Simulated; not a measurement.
# MoSi2N4/MoSi2N4 (MoSi2N4 type bilayer): band gap by G0W0 on PBE

How far does one-shot GW move the PBE gap of MoSi2N4/MoSi2N4 (MoSi2N4 type bilayer)?

Method: PBE, then G0W0 on it, plane waves, PAW.

## Step 1: Set-up

The cell holds 14 atoms: 2 Mo, 8 N and 4 Si. Cell: a = 2.910 Å, b = 2.910 Å, c = 61.400 Å, α = 90.0°, β = 90.0°, γ = 120.0°. Regions: layer 1 (MoSi2N4), 7 atoms (1 Mo, 4 N and 2 Si); layer 2 (MoSi2N4), 7 atoms (1 Mo, 4 N and 2 Si). Vacuum lies along c.

As a file:

```xyz
14
Lattice="2.9100 0.0000 0.0000 -1.4550 2.5201 0.0000 0.0000 0.0000 61.4000" Properties=species:S:1:pos:R:3
Mo    0.0000    0.0000   25.6500
N     0.0000    1.6801   26.9000
N     0.0000    1.6801   24.4000
Si    0.0000    1.6801   28.6500
Si    0.0000    1.6801   22.6500
N     1.4550    0.8400   29.1500
N     1.4550    0.8400   22.1500
Mo    0.0000    0.0000   35.7500
N     0.0000    1.6801   37.0000
N     0.0000    1.6801   34.5000
Si    0.0000    1.6801   38.7500
Si    0.0000    1.6801   32.7500
N     1.4550    0.8400   39.2500
N     1.4550    0.8400   32.2500
```

The start is a generated structure, not a measured one. At the settings of the band run the largest force is still 0.13 eV/Å. The Coulomb interaction is cut off across the vacuum.

## Step 2: Relaxing the structure

The structure is relaxed first.

This step: DFT, PBE-D3(BJ), plane waves, PAW; PAW set soft_1.

input.yaml

```yaml
crystal:
  lattice:
    - [2.91, 0.0, 0.0]
    - [-1.455, 2.520133925, 0.0]
    - [0.0, 0.0, 61.4]
  atoms:
    - { symbol: Mo, position: [0.0, 0.0, 0.417752443] }
    - { symbol: "N", position: [0.3333333333, 0.6666666667, 0.4381107492] }
    - { symbol: "N", position: [0.3333333333, 0.6666666667, 0.3973941368] }
    - { symbol: Si, position: [0.3333333333, 0.6666666667, 0.4666123779] }
    - { symbol: Si, position: [0.3333333333, 0.6666666667, 0.3688925081] }
    - { symbol: "N", position: [0.6666666667, 0.3333333333, 0.4747557003] }
    - { symbol: "N", position: [0.6666666667, 0.3333333333, 0.3607491857] }
    - { symbol: Mo, position: [0.0, 0.0, 0.582247557] }
    - { symbol: "N", position: [0.3333333333, 0.6666666667, 0.6026058632] }
    - { symbol: "N", position: [0.3333333333, 0.6666666667, 0.5618892508] }
    - { symbol: Si, position: [0.3333333333, 0.6666666667, 0.6311074919] }
    - { symbol: Si, position: [0.3333333333, 0.6666666667, 0.5333876221] }
    - { symbol: "N", position: [0.6666666667, 0.3333333333, 0.6392508143] }
    - { symbol: "N", position: [0.6666666667, 0.3333333333, 0.5252442997] }
  periodic: [true, true, false]
kpoints:
  mp_grid: { grid: [9, 9, 1] }
hamiltonian:
  xc: pbe
  dispersion: d3bj
  pseudopotentials: { kind: paw, paw: { folder: soft_1 } }
scf:
  occupations: { method: fermi_dirac, width: 0.02 }
relax:
  f_tol: 0.01
  max_steps: 100
  cell: {}
output:
  write_density: true
  write_potential: true
  elf: true
  volumetric_format: npy
```

Run with:

```sh
> dft run input.yaml --threads 8 --pin off --max-ram 17510MiB --backend cpu --events-out ev --progress --plain --runs-dir out
```

Numbers of over 12 decimals in the logs are rounded to 6 here.

Output:

```text
Engine: dft, aarch64-unknown-linux-gnu
Pseudopotentials: kind: paw
Pseudopotential: Mo, paw, valence charge 14, recommended cutoff 420 eV (normal), soft_1/Mo.paw
Pseudopotential: N, paw, valence charge 5, recommended cutoff 420 eV (normal), soft_1/N.paw
Pseudopotential: Si, paw, valence charge 4, recommended cutoff 420 eV (normal), soft_1/Si.paw
Functional definition: PBE
  parameter kappa = 0.804
  parameter beta = 0.066725
  exchange = pbe_x(kappa = kappa, mu = beta*pi^2/3)
  correlation = pbe_c(beta = beta)
Crystal: 14 atoms, lattice volume = 450.282 Å³
Basis set: ecut = 420 eV, 8761 PW (Γ), exchange–correlation on 40×40×864 points (8 copies of the dense FFT grid, shifted against one another)
Bands: 56, of which v1, the nominal top of the filled ones, is band 42 counted from 1 (41 counted from 0)
Symmetry: 12 space group operations
Space group: P-6m2 (ITA 187), of the structure as read, at distance tolerance 7.7e-5 Å
k-points: 12 of 81 (time reversal used)
Non-local potential: Mo, projectors of the file, l = 0: 3, l = 1: 2, l = 2: 2, l = 3: 1
Non-local potential: N, projectors of the file, l = 0: 2, l = 1: 2, l = 2: 1
Non-local potential: Si, projectors of the file, l = 0: 2, l = 1: 2, l = 2: 1
PAW form: soft (Blöchl's): semilocal exchange-correlation on the pseudo side does not see the compensation charge
PAW one-centre angular grid: Mo, 590 points (default); XC on 64 Gauss nodes
PAW one-centre angular grid: N, 110 points (default); XC on 64 Gauss nodes
PAW one-centre angular grid: Si, 110 points (default); XC on 64 Gauss nodes
Initial density: superposition of atomic densities (neutral atoms: chi_scale 0, normalization atom)
Initial wavefunctions: pseudopotential atomic-orbital guess
Functional: x = pbe(κ = 0.804, μ = 0.219515), c = pbe(β = 0.066725)
SCF iter   1: F=—  HF=-15563.510789 eV  |F-HF|=—  |Δ(HF+E_count)|=         —  Δρ=1.17e-1  dr2=7.36e1  ethr=3.10e-3  ⟨swp⟩=14.0  Hψ=5319  notcnv=0  defer=10
preconditioner: auto → Resta (q_TF=auto, 2.062 Å⁻¹)  ε∞=2.1  [insulator: Δε(μ)=1.901 eV  Ē_g=13.568 eV  σ=0.020 eV  W_gap=1.00  n_scr=40 (ndim 8)  ℏωp=14.4 eV  f_vac=0.661  D(μ)=0.00/eV (n_scr^D=0)  ε∞_Penn≈2.1  vacuum switching on, ρ_ref=1.3e-2 e/Å³]
SCF iter   2: F=—  HF=-15549.099362 eV  |F-HF|=—  |Δ(HF+E_count)|=    1.44e1  Δρ=7.22e-2  dr2=3.63e1  ethr=3.10e-3  ⟨swp⟩=6.4  Hψ=2568  notcnv=0  defer=80
SCF iter   3: F=—  HF=-15544.618109 eV  |F-HF|=—  |Δ(HF+E_count)|=    4.48e0  Δρ=2.59e-2  dr2=3.50e0  ethr=3.10e-3  ⟨swp⟩=5.1  Hψ=1825  notcnv=0  defer=87
SCF iter   4: F=—  HF=-15544.019223 eV  |F-HF|=—  |Δ(HF+E_count)|=   5.99e-1  Δρ=1.15e-2  dr2=3.61e-1  ethr=3.10e-3  ⟨swp⟩=2.7  Hψ=1092  notcnv=0  defer=88
SCF iter   5: F=—  HF=-15544.063032 eV  |F-HF|=—  |Δ(HF+E_count)|=   4.38e-2  Δρ=5.17e-3  dr2=1.67e-1  ethr=4.30e-4  ⟨swp⟩=3.3  Hψ=1440  notcnv=0  defer=88
SCF iter   6: F=—  HF=-15544.036173 eV  |F-HF|=—  |Δ(HF+E_count)|=   2.69e-2  Δρ=2.03e-3  dr2=2.69e-2  ethr=1.99e-4  ⟨swp⟩=2.8  Hψ=1197  notcnv=0  defer=88
SCF iter   7: F=—  HF=-15544.039682 eV  |F-HF|=—  |Δ(HF+E_count)|=   3.51e-3  Δρ=1.36e-3  dr2=4.32e-2  ethr=3.20e-5  ⟨swp⟩=4.4  Hψ=1543  notcnv=0  defer=88
SCF iter   8: F=—  HF=-15544.034891 eV  |F-HF|=—  |Δ(HF+E_count)|=   4.79e-3  Δρ=2.99e-4  dr2=5.17e-4  ethr=3.20e-5  ⟨swp⟩=3.8  Hψ=981  notcnv=0  defer=88
SCF iter   9: F=—  HF=-15544.035147 eV  |F-HF|=—  |Δ(HF+E_count)|=   2.56e-4  Δρ=2.31e-4  dr2=3.45e-4  ethr=6.15e-7  ⟨swp⟩=3.4  Hψ=1490  notcnv=0  defer=88
SCF iter  10: F=—  HF=-15544.035098 eV  |F-HF|=—  |Δ(HF+E_count)|=   4.90e-5  Δρ=9.71e-5  dr2=7.55e-5  ethr=4.11e-7  ⟨swp⟩=3.0  Hψ=1074  notcnv=0  defer=88
SCF iter  11: F=—  HF=-15544.035160 eV  |F-HF|=—  |Δ(HF+E_count)|=   6.20e-5  Δρ=4.36e-5  dr2=8.53e-6  ethr=8.99e-8  ⟨swp⟩=3.5  Hψ=1290  notcnv=0  defer=88
SCF iter  12: F=—  HF=-15544.035159 eV  |F-HF|=—  |Δ(HF+E_count)|=   8.43e-7  Δρ=1.48e-5  dr2=1.13e-6  ethr=1.01e-8  ⟨swp⟩=3.2  Hψ=1404  notcnv=0  defer=88
SCF iter  13: F=-15544.035159 eV  HF=-15544.035159 eV  |F-HF|=2.27e-8  |Δ(HF+E_count)|=   8.11e-8  Δρ=3.68e-6  dr2=4.96e-8  ethr=1.19e-10  ⟨swp⟩=14.5  Hψ=7838  notcnv=0
SCF 1 converged in 13 iterations: F = -15544.035159 eV  dr2 = 4.96e-8
  greatest PAW one-centre occupation: 0.999 electrons in one spin orbital (limit 2), on the Mo atom at site 0 (counted from 0), in its partial waves of l = 0
relax step   1: F+E_penalty+E_count = -15544.03515926 eV  Δ(F+E_penalty+E_count) = +0.000e0 eV  max|allowed force component| = 3.681e-1 eV/Å  Δτ_max = 0.0000 Å  P = -9.003 N/m  Ω = 450.282 Å³  fix = [c, alpha, beta]  reactions: c +0.000 N/m  (13 SCF iters, dr2 threshold 1.00e-7 eV, accepted)
[...]
relax step   2: F+E_penalty+E_count = -15544.08664588 eV  Δ(F+E_penalty+E_count) = -5.149e-2 eV  max|allowed force component| = 2.360e-1 eV/Å  Δτ_max = 0.1946 Å  P = -1.999 N/m  Ω = 446.767 Å³  energy of the carried Pulay correction = +1.858e-3 eV  fix = [c, alpha, beta]  reactions: c +0.000 N/m  (10 SCF iters, dr2 threshold 1.40e-6 eV, accepted)
[...]
relax step   3: F+E_penalty+E_count = -15544.09282307 eV  Δ(F+E_penalty+E_count) = -6.177e-3 eV  max|allowed force component| = 7.730e-2 eV/Å  Δτ_max = 0.0257 Å  P = -0.352 N/m  Ω = 445.341 Å³  energy of the carried Pulay correction = +2.616e-3 eV  fix = [c, alpha, beta]  reactions: c +0.000 N/m  (7 SCF iters, dr2 threshold 1.40e-6 eV, accepted)
[...]
relax step   4: F+E_penalty+E_count = -15544.09176920 eV  Δ(F+E_penalty+E_count) = +1.054e-3 eV  max|allowed force component| = 1.681e-1 eV/Å  Δτ_max = 0.0237 Å  P = -0.472 N/m  Ω = 445.413 Å³  energy of the carried Pulay correction = +2.577e-3 eV  fix = [c, alpha, beta]  (8 SCF iters, dr2 threshold 3.73e-7 eV, rejected (line search))
[...]
relax step   5: F+E_penalty+E_count = -15544.09357116 eV  Δ(F+E_penalty+E_count) = -7.481e-4 eV  max|allowed force component| = 3.850e-3 eV/Å  Δτ_max = 0.0115 Å  P = -0.008 N/m  Ω = 445.075 Å³  energy of the carried Pulay correction = +2.758e-3 eV  fix = [c, alpha, beta]  reactions: c +0.000 N/m  (12 SCF iters, accepted)
[...]
relax step   6: F+E_penalty+E_count = -15544.09373690 eV  Δ(F+E_penalty+E_count) = -1.657e-4 eV  max|allowed force component| = 9.857e-3 eV/Å  Δτ_max = 0.0119 Å  P = +0.035 N/m  Ω = 445.041 Å³  energy of the carried Pulay correction = +2.776e-3 eV  fix = [c, alpha, beta]  reactions: c +0.000 N/m  (11 SCF iters, accepted)
[...]
relax step   7: F+E_penalty+E_count = -15544.09119576 eV  Δ(F+E_penalty+E_count) = +2.541e-3 eV  max|allowed force component| = 9.907e-3 eV/Å  Δτ_max = 0.0000 Å  P = -0.044 N/m  Ω = 445.041 Å³  fix = [c, alpha, beta]  reactions: c +0.000 N/m  stress off target by 4.39e-2 N/m on what of the cell is left free  SCF on the basis re-selected at this cell (its energy is not comparable with the rows above)  (8 SCF iters)
basis re-selected at this cell: Δ(F+E_penalty+E_count) = +2.541e-3 eV, ΔP = -0.079 N/m vs the last step (what re-selecting the basis moved, of the pressure what is left beyond the Pulay correction that the steps carried, after the strain that the cell walked since its last selection, with what the two solves' SCF thresholds leave and, on support functions, any second-order correction that the steps lacked; it is no m [...]
WARN: The output density's exchange-correlation potential varies sharply where the density is thin. Do not read a vacuum level from v_tot or v_xc, or from such a field of the output density. On a cell that repeats whose density bears no net charge and no dipole along the vacuum's axis use v_es (v_loc + v_h of the components); under efield.dipole_correction with no amplitude use v_es + v_field, which holds any externa [...]
SCF converged after 8 iterations
Free energy (F): -15544.091196 eV
Harris-Foulkes:  -15544.091196 eV  (|F-HF|=2.35e-10)
Internal energy: -15544.091196 eV  (E = F + TS)
E sigma→0 (E₀):  -15544.091196 eV
Fermi energy:    -4.485488 eV
--- Per-component energies (eV) ---
  E_band       = -1629.436835
  E_kinetic    = 2075.197916
  E_local      = -784004.003184  (includes V_loc(G=0)·N_el)
  E_nonlocal   = 656.476216
  E_hartree    = 390688.674863
  E_xc         = -1064.054045
  E_vxc        = -1246.990472  (∫ρ·V_xc dr)
  E_paw        = -9494.508364  (= ΣΔE_a)
  E_vpaw       = -487.474398  (= ΣTr[D̂ρ^β])
  E_aug_tail   = 0.007240  (compensation charges beyond the density's cutoff)
  E_ewald      = 385602.024257
  E_disp       = -3.906096  (pairwise vdW)
  E_smearing   = -0.000000  (= −TS)
  E_closure    = -0.000000  (closes the sum)
  Σ components = -15544.091196   (vs F -15544.091196, Δ=0.00e0)
--- Forces (eV/Å), atoms counted from 1 ---
  atom   1  Mo     0.00000000    -0.00000000     0.00172504
  atom   2  N     -0.00000000    -0.00000000    -0.00811976
  atom   3  N      0.00000000    -0.00000000     0.00990663
  atom   4  Si     0.00000000    -0.00000000     0.00414953
  atom   5  Si     0.00000000    -0.00000000    -0.00445919
  atom   6  N      0.00000000     0.00000000    -0.00028031
  atom   7  N     -0.00000000     0.00000000    -0.00009191
  atom   8  Mo    -0.00000000    -0.00000000    -0.00172504
  atom   9  N      0.00000000    -0.00000000    -0.00990663
  atom  10  N      0.00000000    -0.00000000     0.00811976
  atom  11  Si     0.00000000    -0.00000000     0.00445919
  atom  12  Si     0.00000000    -0.00000000    -0.00414953
  atom  13  N      0.00000000     0.00000000     0.00009191
  atom  14  N      0.00000000     0.00000000     0.00028031
  max |Σ_I F_I| component: 7.03e-16 eV/Å
--- 2D stress c σ (N/m, compression-positive) ---
       -0.043906       0.000000       0.000000
        0.000000      -0.043906       0.000000
        0.000000       0.000000       0.000000
  P = ½ c Tr σ = -0.0439 N/m
--- Band table (eV; the first three rows and the last of 12) ---
  k-point 0: bands = [... 38 lower, -7.8420, -7.5479, -5.4105, -5.3481, -2.5639, -2.5639, -2.5636, -2.5636, ... 10 higher]
  k-point 1: bands = [... 38 lower, -7.5777, -7.4202, -5.6466, -5.6190, -2.7593, -2.6998, -2.6049, -2.6046, ... 10 higher]
  k-point 2: bands = [... 38 lower, -7.7140, -7.5300, -6.3496, -6.3407, -2.6739, -2.6558, -2.6552, -2.6082, ... 10 higher]
  k-point 11: bands = [... 38 lower, -7.6625, -7.4936, -5.7117, -5.6883, -3.5961, -3.5960, -1.3032, -1.2688, ... 10 higher]
  ° read free of the cell's end (the report's vacuum.weakly_bound_levels)
--- Relaxed structure (6 steps of the walk, 5 accepted, 1 SCFs on fresh bases) ---
  F+E_penalty+E_count = -15544.09119576 eV   max|allowed force component| = 9.907e-3 eV/Å   (the final SCF, on the basis selected at the relaxed cell)
  cell:  # Å, volume = 445.0412 Å³
    - [2.893014, 0, 0.0]
    - [-1.446507, 2.505424, 0.0]
    - [0.0, 0.0, 61.4]
  atoms:
    - { symbol: Mo, position: [-4.7580986768957165e-17, -5.286776307823466e-17, 0.415583] }
    - { symbol: N, position: [0.333333, 0.666667, 0.435831] }
    - { symbol: N, position: [0.333333, 0.666667, 0.395329] }
    - { symbol: Si, position: [0.333333, 0.666667, 0.464155] }
    - { symbol: Si, position: [0.333333, 0.666667, 0.366995] }
    - { symbol: N, position: [0.666667, 0.333333, 0.472448] }
    - { symbol: N, position: [0.666667, 0.333333, 0.358672] }
    - { symbol: Mo, position: [-4.7580986768957165e-17, -5.286776307823466e-17, 0.584417] }
    - { symbol: N, position: [0.333333, 0.666667, 0.604671] }
    - { symbol: N, position: [0.333333, 0.666667, 0.564169] }
    - { symbol: Si, position: [0.333333, 0.666667, 0.633005] }
    - { symbol: Si, position: [0.333333, 0.666667, 0.535845] }
    - { symbol: N, position: [0.666667, 0.333333, 0.641328] }
    - { symbol: N, position: [0.666667, 0.333333, 0.527552] }
```

The job ended after 35 s (8 threads of Arm Neoverse V2, shared host; peak memory 1.4 GiB; 4.5 min of CPU time).

Step by step:

| step | energy less that of the first step (eV) | largest force component (eV/Å) | volume (Å³) |
| --- | --- | --- | --- |
| 1 | 0.0000 | 0.3681 | 450.28 |
| 2 | -0.0515 | 0.2360 | 446.77 |
| 3 | -0.0577 | 0.0773 | 445.34 |
| 4 | -0.0566 | 0.1681 | 445.41 |
| 5 | -0.0584 | 0.0039 | 445.07 |
| 6 | -0.0586 | 0.0099 | 445.04 |
| 7* | -0.0560 | 0.0099 | 445.04 |

Relaxation steps marked * repeat the geometry before them on a plane-wave basis chosen anew for their cell, so energy and pressure can jump there. Relaxation step 4 was tried and not accepted.

Forces are held to the 12 operations that the run works with; a distortion that breaks them can't arise in this run.

| cell as run | before | after | change |
| --- | --- | --- | --- |
| a (Å) | 2.910 | 2.893 | -0.6 % |
| b (Å) | 2.910 | 2.893 | -0.6 % |

The atoms that moved most (Å, along periodic axes as changes of fractional coordinates times the final cell, across vacuum about the mean position):

| atom | dx | dy | dz | length |
| --- | --- | --- | --- | --- |
| Si12 | 0.000 | 0.000 | 0.151 | 0.151 |
| Si4 | 0.000 | 0.000 | -0.151 | 0.151 |
| N14 | 0.000 | 0.000 | 0.142 | 0.142 |
| N6 | 0.000 | 0.000 | -0.142 | 0.142 |
| N10 | 0.000 | 0.000 | 0.140 | 0.140 |
| N2 | 0.000 | 0.000 | -0.140 | 0.140 |
| Mo8 | 0.000 | 0.000 | 0.133 | 0.133 |
| Mo1 | 0.000 | 0.000 | -0.133 | 0.133 |

The relaxed structure:

```cif
data_structure
_symmetry_space_group_name_H-M 'P 1'
_symmetry_Int_Tables_number 1
_cell_length_a 2.8930
_cell_length_b 2.8930
_cell_length_c 61.4000
_cell_angle_alpha 90.000
_cell_angle_beta 90.000
_cell_angle_gamma 120.000
_cell_volume 445.04
loop_
_atom_site_label
_atom_site_type_symbol
_atom_site_fract_x
_atom_site_fract_y
_atom_site_fract_z
_atom_site_occupancy
Mo1 Mo 0.00000 0.00000 0.41558 1
N2 N 0.33333 0.66667 0.43583 1
N3 N 0.33333 0.66667 0.39533 1
Si4 Si 0.33333 0.66667 0.46416 1
Si5 Si 0.33333 0.66667 0.36699 1
N6 N 0.66667 0.33333 0.47245 1
N7 N 0.66667 0.33333 0.35867 1
Mo8 Mo 0.00000 0.00000 0.58442 1
N9 N 0.33333 0.66667 0.60467 1
N10 N 0.33333 0.66667 0.56417 1
Si11 Si 0.33333 0.66667 0.63301 1
Si12 Si 0.33333 0.66667 0.53584 1
N13 N 0.66667 0.33333 0.64133 1
N14 N 0.66667 0.33333 0.52755 1
```

The program's warnings for this run: xc potential rough in thin density.

[end of part 1 of 3]

[Paths, hosts, dates, memory and timing lines, banners, echoed tables and standing remarks are left out of the program output.]

[Logs are printed without paths, hosts, clocks, repeated set-up lines and the standing remarks that a program may print on its own settings, such as how far it seeks lower states.]

[Runs of the session that timed out or met a known fault of the program may be left out.]

[Cells called generated may have been cut or substituted from an entry of the Crystallography Open Database or the Materials Project.]

[Hosts, paths, dates, database ids (printed as entryN), source tags and the programs' standing remarks are cut or masked in the printed files.]
